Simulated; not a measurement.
# AlP(110)/C(110) interface (114 atoms): cheaper and dearer calculations compared, part 3 of 3

Aim: see how far forces and energy of AlP(110)/C(110) interface (114 atoms) move when the settings change, and what each change costs. A setting counts as converged where the r.m.s. difference of forces stays under 1 % of the r.m.s. force.

Kohn-Sham DFT, PBE, PAW (set soft_2), plane waves.

The cell: 12 Al, 12 P and 90 C. The host structure and its lattice constant were typed by rule, without a check against the phase diagram. Beside vacuum, support functions can miss their usual error bounds without a warning. The main run has no spin polarisation.

So far. Step 6 (Cutoff 600 eV): Forces differ from the reference by 0.66 meV/Å r.m.s., 0.042 % of their size, well within a tolerance of 1 %; the energy by -2.9 meV/atom. It took 2.1 min and 13 cycles; the reference's time can't be set against it, since the two runs asked for unlike analyses. Step 7 (Other settings): Forces differ from the reference by 530 meV/Å r.m.s., 34 % of their size, far over a tolerance of 1 %; the energy by +1307 meV/atom.

## Step 10: Local order

Bonds and neighbours are counted at the geometry of the runs.

Normalised to the volume that the atoms fill. g(r), total and by pair (bins of 0.2 Å):

```
r (Å)  total   C-C  C-Al   C-P  Al-Al   Al-P    P-P
 1.40   0.18  0.29  0.00  0.00   0.00   0.00   0.00
 1.60   4.18  6.72  0.00  0.00   0.00   0.00   0.00
 1.80   0.02  0.00  0.00  0.12   0.00   0.00   0.00
 2.00   0.10  0.00  0.41  0.18   0.00   0.00   0.00
 2.20   0.09  0.00  0.00  0.16   0.00   2.81   0.00
 2.40   1.11  0.98  0.28  0.28   0.00  18.35   0.00
 2.60   3.79  5.97  0.22  0.12   0.00   0.00   0.00
 2.80   0.09  0.07  0.05  0.19   0.00   0.00   0.00
 3.00   3.02  4.78  0.31  0.00   0.00   0.00   0.00
 3.20   0.11  0.00  0.16  0.49   0.00   0.00   0.00
 3.40   0.09  0.00  0.27  0.26   0.00   0.00   0.00
 3.60   1.07  1.60  0.29  0.18   0.00   0.00   0.00
 3.80   1.15  1.01  0.40  0.27  19.01   0.00  18.23
 4.00   1.05  1.55  0.22  0.26   0.00   0.00   0.76
 4.20   0.14  0.02  0.24  0.52   0.00   0.00   0.00
 4.40   2.65  3.84  0.42  0.24   0.00   6.40   0.00
 4.60   1.43  1.89  0.35  0.33   0.00   6.25   0.00
 4.80   0.34  0.34  0.40  0.37   0.00   0.00   0.00
 5.00   0.77  0.99  0.41  0.48   0.00   0.00   0.00
 5.20   0.85  1.20  0.26  0.34   0.00   0.00   0.00
 5.40   1.08  1.36  0.57  0.33   3.77   0.00   3.96
 5.60   1.02  1.36  0.46  0.56   0.19   0.00   0.00
 5.80   0.86  1.04  0.47  0.45   0.00   2.88   0.00
 6.00   0.46  0.37  0.39  0.54   0.00   3.15   0.00
 6.20   0.55  0.57  0.63  0.56   0.00   0.00   0.00
 6.40   1.01  1.36  0.55  0.45   0.00   0.00   0.00
 6.60   0.69  0.56  0.50  0.44   8.35   0.00   8.50
 6.80   1.73  2.46  0.51  0.67   0.13   0.00   0.00
```

Bonds by pair of elements; cutoffs follow the first minimum of g(r), held within bounds set by covalent radii, and pairs that aren't listed don't count as bonded:

```
pair A-B  cutoff (Å)  bonds  mean length (Å)  spread (Å)  shortest (Å)  B about A  A about B
     C-C        1.85    162             1.55       0.028          1.46        3.6        3.6
    C-Al        2.62      8             2.14       0.199          1.91      0.089      0.667
     C-P        2.23      5             2.05       0.157          1.78      0.056      0.417
    Al-P        2.77     40             2.35       0.034          2.29       3.33       3.33
```

How many atoms have how many bonded neighbours:

| element | mean | 3 | 4 | 5 | 6 |
| --- | --- | --- | --- | --- | --- |
| Al | 4 | 4 | 4 | 4 | 0 |
| C | 3.74 | 25 | 63 | 2 | 0 |
| P | 3.75 | 5 | 6 | 0 | 1 |

Bond angles, per cent of each kind in bins of 5°:

| angle (°) | C-C-C | P-Al-P | Al-P-Al | Al-C-C | C-Al-P |
| --- | --- | --- | --- | --- | --- |
| 50–55 | 0.0 | 0.0 | 0.0 | 0.0 | 4.2 |
| 55–60 | 0.0 | 0.0 | 0.0 | 0.0 | 4.2 |
| 60–65 | 0.0 | 0.0 | 0.0 | 4.2 | 4.2 |
| 65–70 | 0.0 | 0.0 | 0.0 | 12.5 | 4.2 |
| 70–75 | 0.0 | 0.0 | 0.0 | 0.0 | 4.2 |
| 75–80 | 0.0 | 0.0 | 0.0 | 0.0 | 0.0 |
| 80–85 | 0.0 | 0.0 | 0.0 | 0.0 | 12.5 |
| 85–90 | 0.0 | 0.0 | 0.0 | 0.0 | 0.0 |
| 90–95 | 0.0 | 0.0 | 0.0 | 4.2 | 0.0 |
| 95–100 | 0.0 | 0.0 | 0.0 | 29.2 | 12.5 |
| 100–105 | 0.5 | 0.0 | 0.0 | 4.2 | 0.0 |
| 105–110 | 60.2 | 64.6 | 70.8 | 12.5 | 4.2 |
| 110–115 | 39.4 | 35.4 | 29.2 | 0.0 | 8.3 |
| 115–120 | 0.0 | 0.0 | 0.0 | 0.0 | 4.2 |
| 120–125 | 0.0 | 0.0 | 0.0 | 16.7 | 8.3 |
| 125–130 | 0.0 | 0.0 | 0.0 | 0.0 | 12.5 |
| 130–135 | 0.0 | 0.0 | 0.0 | 0.0 | 4.2 |
| 135–140 | 0.0 | 0.0 | 0.0 | 0.0 | 0.0 |
| 140–145 | 0.0 | 0.0 | 0.0 | 0.0 | 0.0 |
| 145–150 | 0.0 | 0.0 | 0.0 | 8.3 | 0.0 |
| 150–155 | 0.0 | 0.0 | 0.0 | 8.3 | 8.3 |
| 155–160 | 0.0 | 0.0 | 0.0 | 0.0 | 0.0 |
| 160–165 | 0.0 | 0.0 | 0.0 | 0.0 | 0.0 |
| 165–170 | 0.0 | 0.0 | 0.0 | 0.0 | 4.2 |

Bond angles (no mean is given where the spread exceeds 20°):

```
  angle  count  mean (°)  spread (°)
  C-C-C    432       110         1.6
 P-Al-P     48       110         1.1
Al-P-Al     48       110           1
 Al-C-C     24         -           -
 C-Al-P     24         -           -
```

Bond length by coordination (bonds to H left out):

```
element  coordination  atoms  mean bond length (Å)
     Al             3      4                  2.35
     Al             4      4                  2.35
     Al             5      4                  2.27
      C             3     25                  1.55
      C             4     63                  1.57
      C             5      2                  1.82
      P             3      5                  2.34
      P             4      6                  2.32
      P             6      1                  2.24
```

With the cutoffs above, 70 % of C atoms have 4 and 50 % of P atoms have 4 bonded neighbours. The C-C-C angle averages 110° with a spread of 1.6°.

The surroundings of C106, which has 5 bonded neighbours where the commonest count for C is 4, nearest first, numbered as they follow in the input and with coordinates relative to it.

```csv
atom,x,y,z,distance (Å),bonds,Löwdin charge (e),Fx,Fy,Fz (eV/Å)
C106,0.00,0.00,0.00,0.00,5,-0.16,-0.17,-1.55,0.99
C107,0.29,0.88,1.23,1.54,4,0.04,0.90,0.25,-0.42
C25,-1.50,-0.42,-0.01,1.56,4,-0.06,1.75,4.05,-1.00
C95,0.95,-1.26,-0.04,1.58,5,-0.15,0.72,1.09,2.11
P18,-0.29,-0.86,-1.81,2.02,6,0.31,-1.61,0.12,-0.36
Al11,1.06,1.05,-1.79,2.33,5,0.42,1.47,1.08,0.71
C110,-0.03,0.02,2.47,2.47,4,0.02,1.16,-1.08,0.34
C28,-1.78,-1.23,1.20,2.47,4,0.04,-1.22,-2.24,-0.02
C98,0.60,-2.13,1.20,2.51,4,0.04,0.74,0.18,0.47
C108,-0.58,2.14,1.23,2.54,4,0.04,-0.96,-1.02,-0.89
C78,1.79,1.28,1.25,2.54,4,0.04,0.54,-0.13,-1.19
C46,-2.39,0.88,-0.01,2.55,3,-0.11,-1.17,-3.23,-0.08
C76,2.45,-0.85,-0.01,2.59,3,-0.11,-1.60,-2.61,0.28
```

The column of bonds counts only the pairs C-C within 1.85 Å, C-Al within 2.62 Å, C-P within 2.23 Å, Al-P within 2.77 Å; other neighbours, such as metal atoms beside each other in a compound, aren't counted, and periodic images can show an atom twice.

## Step 11: Results

```json
{
 "free energy per atom": "-333.6191 eV/atom",
 "r.m.s. force component": "1.562 eV/Å",
 "wall time of the 6 DFT runs": "14 min"
}
```

**Reading.** Tightening the reference moves its forces by 0.042 % with a cutoff of 600 eV, within the tolerance. No finished run tests a denser k-mesh on its own, so convergence there is open, and in a cell without a clear gap sampling can be the largest error. Of the other numerical variants, support functions high (0.033 %) stays within 1 % of the reference; basis.ecutwfc = "14.7 Ry", scf.convergence.dr2_threshold = 0.0001 and scf.lower_state_search = "light" (34 %) lies over 1 %. Among the changes of functional, dispersion, potentials or spin set against this reference, functional RPBE moves the forces most, by 50 meV/Å r.m.s. (3.2 %). At 114 atoms the run with support functions high takes roughly 5.9 times the time of plane waves (whose run also made extra analyses, so the like-for-like ratio is larger), in 24 SCF cycles against 13. Differences between support functions and plane waves include what basis error the plane-wave run still has.

12 levels are partly filled, by over 2 % (on the run's k-points): at this level the cell shows no clear gap. Levels of broken or missing bonds inside a gap of the host would look the same. Forces differ by site in this geometry: C atoms with 3 neighbours bear 4.3 eV/Å on average, against 2.0 eV/Å for those with 4. With the cutoffs above, 70 % of C atoms have 4 and 50 % of P atoms have 4 bonded neighbours.

Caveats: The geometry was built by rule, was displaced at random and isn't relaxed at this level: its force components are 1.6 eV/Å r.m.s. The slab bears a dipole and has periodic images along its normal, so a spurious field crosses the vacuum.

Measured cost of this study's runs, whether or not they are used above (Al2P2C15, 114 atoms, k-mesh 1×2×1), all on 4 threads of Arm Neoverse V2, shared host:

| run | level | cutoff | wall time |
| --- | --- | --- | --- |
| SCF and DOS | PBE | 420 eV | 78 s |
| SCF | PBE, high-accuracy support functions | 420 eV | 7.7 min |
| SCF and DOS | PBE+D4 | 420 eV | 72 s |
| SCF and DOS | RPBE | 420 eV | 70 s |
| SCF and DOS | PBE | 600 eV | 2.1 min |
| SCF and DOS (altered settings) | PBE | 200 eV | 25 s |

[Logs are printed without paths, hosts, clocks, repeated set-up lines and the standing remarks that a program may print on its own settings, such as how far it seeks lower states.]

[Hosts, paths, dates, database ids (printed as entryN), source tags and the programs' standing remarks are cut or masked in the printed files.]
